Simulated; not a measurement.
# Simulated STM of Au(110)-(2x1)-Cu surface alloy, part 2 of 3

What would an STM show on Au(110)-(2x1)-Cu surface alloy at several biases?

Plane-wave DFT, PBE-D3(BJ), built-in PAW (the session's first sound run).

So far, work function, upper face (eV): step 2 (relaxation) 4.73.

## 3. Band densities for the images

This step: plane-wave DFT, PBE-D3(BJ), built-in PAW; Tersoff-Hamann images.

In the Tersoff-Hamann model the current follows the density of the states between the Fermi level and the bias, at the tip's place. That density is a faint tail, so the mesh is dense, empty bands are added and converged tightly, and narrow windows give the spectrum.

input.yaml

```yaml
crystal:
  lattice:
    - [4.08, 0.0, 0.0]
    - [0.0, 5.7699913345, 0.0]
    - [0.0, 0.0, 23.0699913345]
  atoms:
    - { symbol: Au, position: [0.0, 0.0, 0.3684440049] }
    - { symbol: Au, position: [0.0, 0.5, 0.3684440049] }
    - { symbol: Au, position: [0.5, 0.25, 0.4309710259] }
    - { symbol: Au, position: [0.5, 0.75, 0.4309710259] }
    - { symbol: Au, position: [0.0, 0.0, 0.4951575885] }
    - { symbol: Au, position: [0.0, 0.5, 0.4951196459] }
    - { symbol: Au, position: [0.5, 0.2560236681, 0.5657977141] }
    - { symbol: Au, position: [0.5, 0.7439763319, 0.5657977141] }
    - { symbol: Au, position: [0.0, 0.0, 0.6181423116] }
    - { symbol: Cu, position: [0.0, 0.5, 0.6080809797] }
kpoints:
  mp_grid: { grid: [14, 10, 1] }
hamiltonian:
  xc: pbe
  dispersion: d3bj
scf:
  occupations: { method: fermi_dirac, width: 0.05 }
  convergence: { dr2_threshold: 1.0e-09 }
  n_extra_bands: 22
efield:
  axis: 3
  dipole_correction: true
  ramp_position: 0.97
  ramp_width: 0.06
output:
  band_densities:
    - { e_range: [-0.05, 0] }
    - { e_range: [-0.4, 0] }
    - { e_range: [-1.2, 0] }
    - { e_range: [0, 0.05] }
    - { e_range: [0, 0.4] }
    - { e_range: [0, 1.2] }
    - { e_range: [-2.0, -1.8] }
    - { e_range: [-1.8, -1.6] }
    - { e_range: [-1.6, -1.4] }
    - { e_range: [-1.4, -1.2] }
    - { e_range: [-1.2, -1.0] }
    - { e_range: [-1.0, -0.8] }
    - { e_range: [-0.8, -0.6] }
    - { e_range: [-0.6, -0.4] }
    - { e_range: [-0.4, -0.2] }
    - { e_range: [-0.2, 0.0] }
    - { e_range: [0.0, 0.2] }
    - { e_range: [0.2, 0.4] }
    - { e_range: [0.4, 0.6] }
    - { e_range: [0.6, 0.8] }
    - { e_range: [0.8, 1.0] }
    - { e_range: [1.0, 1.2] }
    - { e_range: [1.2, 1.4] }
    - { e_range: [1.4, 1.6] }
    - { e_range: [1.6, 1.8] }
    - { e_range: [1.8, 2.0] }
  band_residual_tolerance: 0.0001
  dos: { projected: true, e_range: [-5, 4] }
  write_potential: true
  write_density: true
  volumetric_format: npy
```

Started as:

```bash
dft run input.yaml --threads 4 --pin off --max-ram 6144MiB --backend cpu --events-out ev --progress --plain --runs-dir out
```

Numbers of over 12 decimals in the logs are rounded to 6 here.

Output:

```text
[...]
Crystal: 10 atoms, lattice volume = 543.104 Å³
Basis set: ecut = 420 eV, 10563 PW (Γ)
Bands: 117, of which v1, the nominal top of the filled ones, is band 95 counted from 1 (94 counted from 0)
Symmetry: 4 space group operations
[...]
k-points: 48 of 140
[...]
SCF iter   1: F=—  HF=-124970.631246 eV  |F-HF|=—  |Δ(HF+E_count)|=         —  Δρ=1.96e-3  dr2=1.30e-1  ethr=1.77e-3  p=0.018 e·Å  D=6.05e-3 V/Å  ΔV_dip=-0.14 eV  dr2_dipole=5.47e-3  V_vac-E_F(+/−)=4.52/4.66 eV  ⟨swp⟩=6.9  Hψ=23091  notcnv=0  defer=339
[...]
SCF iter  11: F=-124970.645833 eV  HF=-124970.645833 eV  |F-HF|=3.35e-10  |Δ(HF+E_count)|=  2.04e-10  Δρ=1.31e-7  dr2=1.01e-10  ethr=1.00e-12  p=0.032 e·Å  D=1.05e-2 V/Å  ΔV_dip=-0.24 eV  dr2_dipole=7.36e-13  V_vac-E_F(+/−)=4.73/4.97 eV  ⟨swp⟩=4.7  Hψ=13576  notcnv=0
SCF 1 converged in 11 iterations: F = -124970.645833 eV  dr2 = 1.01e-10
[...]
SCF converged after 11 iterations
Free energy (F): -124970.645833 eV
[...]
Internal energy: -124970.621658 eV  (E = F + TS)
E sigma→0 (E₀):  -124970.633745 eV
Entropy (-TS):   -0.024175 eV (-2.417 meV/atom)
Fermi energy:    2.779408 eV
Dipole field:    D = 0.010542 V/Å  (p = 0.031642 e·Å, saw-weighted, corrected)
Work function:   Φ+ = 4.7257 eV   Φ− = 4.9689 eV
[...]
--- Band table (eV; the first three rows and the last of 48) ---
  k-point 0: bands = [... 91 lower, 1.4920, 1.5973, 2.7686, 2.8650, 3.2366, 3.5003, 3.7006, 4.6275, ... 18 higher]
  k-point 1: bands = [... 91 lower, 1.4712, 1.6145, 2.0894, 2.4503, 3.3746, 3.7812, 4.2290, 4.6371, ... 18 higher]
  k-point 2: bands = [... 91 lower, 1.4469, 1.4771, 1.6071, 1.7294, 3.4764, 3.6378, 4.7185, 5.6752, ... 18 higher]
  k-point 47: bands = [... 91 lower, 1.4684, 1.6647, 1.7447, 2.4635, 2.6271, 3.0467, 3.1347, 4.1745, ... 18 higher]
--- Band densities, each state counted as filled ---
  window                                       electrons  max residual (eV)  cut levels
  e_range: [-0.05, 0]                           0.242857             2.2e-6           0
  e_range: [-0.4, 0]                            1.300000             2.2e-6           0
  e_range: [-1.2, 0]                            4.171429             2.6e-6           0
  e_range: [0, 0.05]                            0.028571             1.8e-6           0
  e_range: [0, 0.4]                             1.257143             5.0e-5           0
  e_range: [0, 1.2]                             3.971429             5.0e-5           0
  e_range: [-2, -1.8]                           5.042857             1.9e-6           0
  e_range: [-1.8, -1.6]                         4.642857             2.1e-6           0
  e_range: [-1.6, -1.4]                         5.257143             2.2e-6           0
  e_range: [-1.4, -1.2]                         1.200000             2.4e-6           0
  e_range: [-1.2, -1]                           0.900000             2.5e-6           0
  e_range: [-1, -0.8]                           0.628571             2.6e-6           0
  e_range: [-0.8, -0.6]                         0.842857             2.5e-6           0
  e_range: [-0.6, -0.4]                         0.500000             2.4e-6           0
  e_range: [-0.4, -0.2]                         0.757143             2.2e-6           0
  e_range: [-0.2, 0]                            0.542857             2.2e-6           0
  e_range: [0, 0.2]                             0.642857             4.3e-5           0
  e_range: [0.2, 0.4]                           0.614286             5.0e-5           0
  e_range: [0.4, 0.6]                           0.571429             4.1e-5           0
  e_range: [0.6, 0.8]                           0.728571             4.5e-5           0
  e_range: [0.8, 1]                             0.642857             3.6e-5           0
  e_range: [1, 1.2]                             0.771429             3.5e-5           0
  e_range: [1.2, 1.4]                           0.842857             5.0e-5           0
  e_range: [1.4, 1.6]                           0.771429             4.9e-5           0
  e_range: [1.6, 1.8]                           0.614286             4.5e-5           0
  e_range: [1.8, 2]                             0.771429             4.7e-5           0
```

Run time: 2.1 min. Hardware: 4 threads of Arm Neoverse V2, shared host; peak memory 3.5 GiB; 8.4 min of CPU time.

The column dr2 measures how far the density is from self-consistency, as an energy; F and HF (Harris–Foulkes) agree once it is small.

This step gave:

- energy at zero smearing: -124970.6337 eV
- work function, upper face: 4.726 eV
- work function, lower face: 4.969 eV
- dipole along the normal: 0.03164 e·Å
- decay constant at -0.05 V: 1.239 Å⁻¹
- decay constant at -0.4 V: 1.255 Å⁻¹
- decay constant at -1.2 V: 1.240 Å⁻¹
- decay constant at +0.05 V: 1.105 Å⁻¹
- decay constant at +0.4 V: 1.255 Å⁻¹
- decay constant at +1.2 V: 1.036 Å⁻¹
- step between the vacuum levels: -0.2432 eV

Tip height over the top atom over a1 and a2. Constant current at the density 3.367e-05 e/Å^3, sample bias +0.4 V.

Ten even steps from '0' (2.66 Å) to '9' (3.30 Å):
```
999998887766554445566778889999
999988877665544444556677888999
888887766554443334445566778888
777776665543332223334556667777
666665544332221112223344556666
555554433322111111122333445555
444443332211100000111223334444
433333222110000000001122233333
333332221110000000001112223333
333332221110000000001112223333
333332221110000000001112223333
433333222110000000001122233333
444443332211100000111223334444
555554433322111111122333445555
666665544332221112223344556666
777776665543332223334556667777
888887766554443334445566778888
999988877665544444556677888999
999998887766554445566778889999
999999887766555455566778899999
```
Columns: a1 from 0 to 0.967; rows upwards: a2 from 0 to 0.95.

Tip height over the top atom over a1 and a2. Constant current at the density 3.283e-04 e/Å^3, sample bias +1.2 V.

Ten even steps from '_' (2.62 Å) to '@' (3.29 Å):
```
@@@@@@@@@@%%%%%%##****++++==========++++****##%%%%%%@@@@@@@@
@@@@@@@@%%%%%%####****++==============++****####%%%%%%@@@@@@
%%%%%%%%%%######**++++====----------====++++**######%%%%%%%%
%%%%%%######****++++====----::::::----====++++****######%%%%
######******++++====----::::......::::----====++++******####
********++++++====----::..............::----====++++++******
++++++++++======--::::....__________....::::--======++++++++
++++++++======----::::..______________..::::----======++++++
++++++======----::::....______________....::::----======++++
++++++======----::::....______________....::::----======++++
++++++======----::::....______________....::::----======++++
++++++++======----::::..______________..::::----======++++++
++++++++++======--::::....__________....::::--======++++++++
********++++++====----::..............::----====++++++******
######******++++====----::::......::::----====++++******####
%%%%%%######****++++====----::::::----====++++****######%%%%
%%%%%%%%%%######**++++====----------====++++**######%%%%%%%%
@@@@@@@@%%%%%%####****++==============++****####%%%%%%@@@@@@
@@@@@@@@@@%%%%%%##****++++==========++++****##%%%%%%@@@@@@@@
@@@@@@@@@@@@%%%%####**++++++======++++++**####%%%%@@@@@@@@@@
```
Columns: a1 from 0 to 0.967; rows upwards: a2 from 0 to 0.95.

Tip height over the top atom over a1 and a2. Constant current at the density 8.933e-06 e/Å^3, sample bias -0.05 V.

Ten even steps from '_' (2.51 Å) to '@' (3.36 Å):
```
@@@@@@@@@@@@%%%%%%####******++++++******####%%%%%%@@@@@@@@@@
@@@@@@@@%%%%%%%%####******++++++++++******####%%%%%%%%@@@@@@
%%%%%%%%%%%%######****++++++======++++++****######%%%%%%%%%%
############******++++========--========++++******##########
**********++++++++====------------------====++++++++********
++++++++========------::::::::::::::::::------========++++++
======----------::::::..................::::::----------====
--------::::::::........______________........::::::::------
::::::::::::::......______________________......::::::::::::
::::::::::::........______________________........::::::::::
::::::::::::::......______________________......::::::::::::
--------::::::::........______________........::::::::------
======----------::::::..................::::::----------====
++++++++========------::::::::::::::::::------========++++++
**********++++++++====------------------====++++++++********
############******++++========--========++++******##########
%%%%%%%%%%%%######****++++++======++++++****######%%%%%%%%%%
@@@@@@@@%%%%%%%%####******++++++++++******####%%%%%%%%@@@@@@
@@@@@@@@@@@@%%%%%%####******++++++******####%%%%%%@@@@@@@@@@
@@@@@@@@@@@@%%%%%%####********++********####%%%%%%@@@@@@@@@@
```
Columns: a1 from 0 to 0.967; rows upwards: a2 from 0 to 0.95.

Tip height over the top atom over a1 and a2. Constant current at the density 4.367e-06 e/Å^3, sample bias -1.2 V.

Ten even steps from '0' (4.33 Å) to '9' (4.65 Å):
```
999998887766655555666778889999
999988877665555555556677888999
888887776655444444455667778888
777776665544433333444556667777
666666554433322222333445566666
555555443332221112223334455555
554444333221111111112233344445
444433322211000000011222333444
443333222110000000001122233334
333333221110000000001112233333
443333222110000000001122233334
444433322211000000011222333444
554444333221111111112233344445
555555443332221112223334455555
666666554433322222333445566666
777776665544433333444556667777
888887776655444444455667778888
999988877665555555556677888999
999998887766655555666778889999
999999887766655555666778899999
```
Columns: a1 from 0 to 0.967; rows upwards: a2 from 0 to 0.95.

Density over a1 and a2. Constant height 4.5 Å over the top atom, sample bias -0.4 V.

Ten even steps from '_' (0.63 × 1e-6 e/Å³) to '@' (1.81 × 1e-6 e/Å³):
```
@@@@@@@@%%%%####****++++==============++++****####%%%%@@@@@@
@@%%%%%%%%####****++++==================++++****####%%%%%%%%
##########****++++======--------------======++++****########
**********++++======------::::::::::------======++++********
++++++++======------::::::::......::::::::------======++++++
========------::::::::..................::::::::------======
--------::::::::........______________........::::::::------
::::::::::::........______________________........::::::::::
::::::::..........__________________________..........::::::
::::::..........______________________________..........::::
::::::::..........__________________________..........::::::
::::::::::::........______________________........::::::::::
--------::::::::........______________........::::::::------
========------::::::::..................::::::::------======
++++++++======------::::::::......::::::::------======++++++
**********++++======------::::::::::------======++++********
##########****++++======--------------======++++****########
@@%%%%%%%%####****++++==================++++****####%%%%%%%%
@@@@@@@@%%%%####****++++==============++++****####%%%%@@@@@@
@@@@@@@@@@%%%%##****++++++==========++++++****##%%%%@@@@@@@@
```
Columns: a1 from 0 to 0.967; rows upwards: a2 from 0 to 0.95.

Table of local density of states 4 A over the top atom by energy, zero at the Fermi level; values in e/(Å³ eV):

```tsv
energy (eV)	mean over the cell	over Cu (atom 10)	over Au (atom 9)
-1.90	3.4e-6	1.2e-6	1.1e-5
-1.70	3.4e-6	1.3e-6	8.0e-6
-1.50	6.8e-6	6.7e-6	1.4e-5
-1.30	9.7e-7	5.2e-7	1.7e-6
-1.10	2.3e-5	2.4e-5	3.4e-5
-0.90	1.4e-5	1.3e-5	2.2e-5
-0.70	1.1e-5	9.1e-6	1.9e-5
-0.50	8.3e-6	7.6e-6	1.3e-5
-0.30	1.2e-5	1.0e-5	1.9e-5
-0.10	7.8e-6	6.1e-6	1.5e-5
-0.03	1.6e-5	7.6e-6	3.3e-5
0.03	6.0e-7	1.8e-7	1.4e-6
0.10	6.7e-6	6.5e-6	9.9e-6
0.30	7.4e-6	3.5e-6	1.7e-5
0.50	1.7e-5	1.6e-5	2.4e-5
0.70	7.0e-5	5.9e-5	1.1e-4
0.90	4.7e-5	4.6e-5	6.6e-5
1.10	6.3e-5	6.3e-5	9.5e-5
1.30	7.9e-5	7.3e-5	1.3e-4
1.50	8.2e-5	8.7e-5	1.1e-4
1.70	6.7e-5	6.7e-5	1.1e-4
1.90	1.1e-4	8.5e-5	2.2e-4
```

States from 0 to 0.05 eV. Planar mean of the window's density against height over the top atom:

```tsv
height over the top atom (Å)	planar mean of the window's density (e/Å³)
1.50	6.7e-6
1.75	4.0e-6
2.00	2.3e-6
2.25	1.4e-6
2.50	8.0e-7
2.75	4.7e-7
3.00	2.7e-7
3.25	1.6e-7
3.50	9.1e-8
3.75	5.2e-8
4.00	3.0e-8
4.25	1.7e-8
4.50	1.0e-8
4.75	5.7e-9
5.00	3.3e-9
5.25	1.9e-9
5.50	1.1e-9
5.75	6.1e-10
6.00	3.5e-10
6.25	2.0e-10
6.50	1.1e-10
6.75	6.2e-11
7.00	3.4e-11
```

Projected DOS per atom over height of the atomic layer and energy from the Fermi level. Layers: Au2 Au2 Au2 Au2 CuAu from below.

Values in states/eV, 22 rows by 5 columns, each cell a mean:
```
0.2 0.1 0.2 0.2 0.1
0.1 0.1 0.2 0.2 0.1
0.1 0.1 0.2 0.1 0.1
0.1 0.2 0.1 0.1 0.1
0.2 0.2 0.2 0.2 0.2
0.2 0.2 0.2 0.2 0.3
0.3 0.3 0.2 0.3 0.3
0.3 0.3 0.2 0.2 0.3
0.3 0.2 0.2 0.2 0.2
0.3 0.2 0.2 0.2 0.2
0.3 0.3 0.3 0.2 0.3
0.4 0.3 0.3 0.2 0.4
0.4 0.2 0.3 0.3 0.9
0.9 0.7 1.1 1.4 7.2
3.3 2.7 1.8 1.1 2.6
3.3 2.1 1.5 1.5 2.1
3.5 2.0 2.1 2.3 2.5
2.9 1.7 2.0 1.8 2.0
2.4 1.8 2.3 2.3 1.7
2.6 2.2 2.7 2.2 1.4
2.0 2.2 1.7 2.7 1.4
1.8 2.9 1.9 2.9 1.4
```
Columns: height of the atomic layer (Å) from 8.5 to 14.1 (not evenly spaced); rows upwards: energy from the Fermi level (eV) from -4.97 to 3.92.

Band density in the cb plane at fractional x = 0.000, with atoms of Au and Cu within 0.2 Å of it.

Ten steps, logarithmic in the rise over the least value, from '0' (0.00 × 1e-2 Å⁻³) to '9' (3.28 × 1e-2 Å⁻³), each cell a mean:
```
00013454764312456553213464443110000000000000
00012344653211345432112464332100000000000000
00012334443211123321112344321100000000000000
00011233332110111110011222221000000000000000
00001223443211112211112332211000000000000000
00001224653211235531124653210000000000000000
00011234663112346642125983211000000000000000
00011334764212356642115993211000000000000000
00001234663112246531124773211000000000000000
00001223553211124421123442211000000000000000
00001223332110011110012222211000000000000000
00011233332110112211012233221100000000000000
00012344543211234432112454332100000000000000
00013444653212345543212464443100000000000000
00123454765312567654224675543210000000000000
```
Columns run along c (16.0 Å, from fractional 0.24 to 0.93 of the cell), rows up along b (5.8 Å). Atoms in or near the plane, at fractional coordinates: Au at (0.37, 0.00), Au at (0.37, 0.50), Au at (0.50, 0.00), Au at (0.50, 0.50), Au at (0.62, 0.00), Cu at (0.61, 0.50).

Band density in the cb plane at fractional x = 0.000, with atoms of Au and Cu within 0.2 Å of it.

Ten steps, logarithmic in the rise over the least value, from '0' (0.00 Å⁻³) to '9' (0.18 Å⁻³), each cell a mean:
```
00012444664212456653113564443100000000000000
00012344543212334332112344332100000000000000
00011233332211222221112233321100000000000000
00001233332111122221112223221000000000000000
00011233332211222221112332221000000000000000
00012334553212334432123543321000000000000000
00012344664212456643225985321000000000000000
00012444765212456653226995421000000000000000
00012344653212345542124764321000000000000000
00011233443211222222122333221000000000000000
00001233332111121221112222221000000000000000
00011233332111122221112233221000000000000000
00012334443211222222112343332100000000000000
00012344653212345543112454432100000000000000
00012454765312456653114575443100000000000000
```
Columns run along c (16.0 Å, from fractional 0.24 to 0.93 of the cell), rows up along b (5.8 Å). Atoms in or near the plane, at fractional coordinates: Au at (0.37, 0.00), Au at (0.37, 0.50), Au at (0.50, 0.00), Au at (0.50, 0.50), Au at (0.62, 0.00), Cu at (0.61, 0.50).

[end of part 2 of 3]

[Logs are printed without paths, hosts, clocks, repeated set-up lines and the standing remarks that a program may print on its own settings, such as how far it seeks lower states.]

[Hosts, paths, dates, database ids (printed as entryN), source tags and the programs' standing remarks are cut or masked in the printed files.]
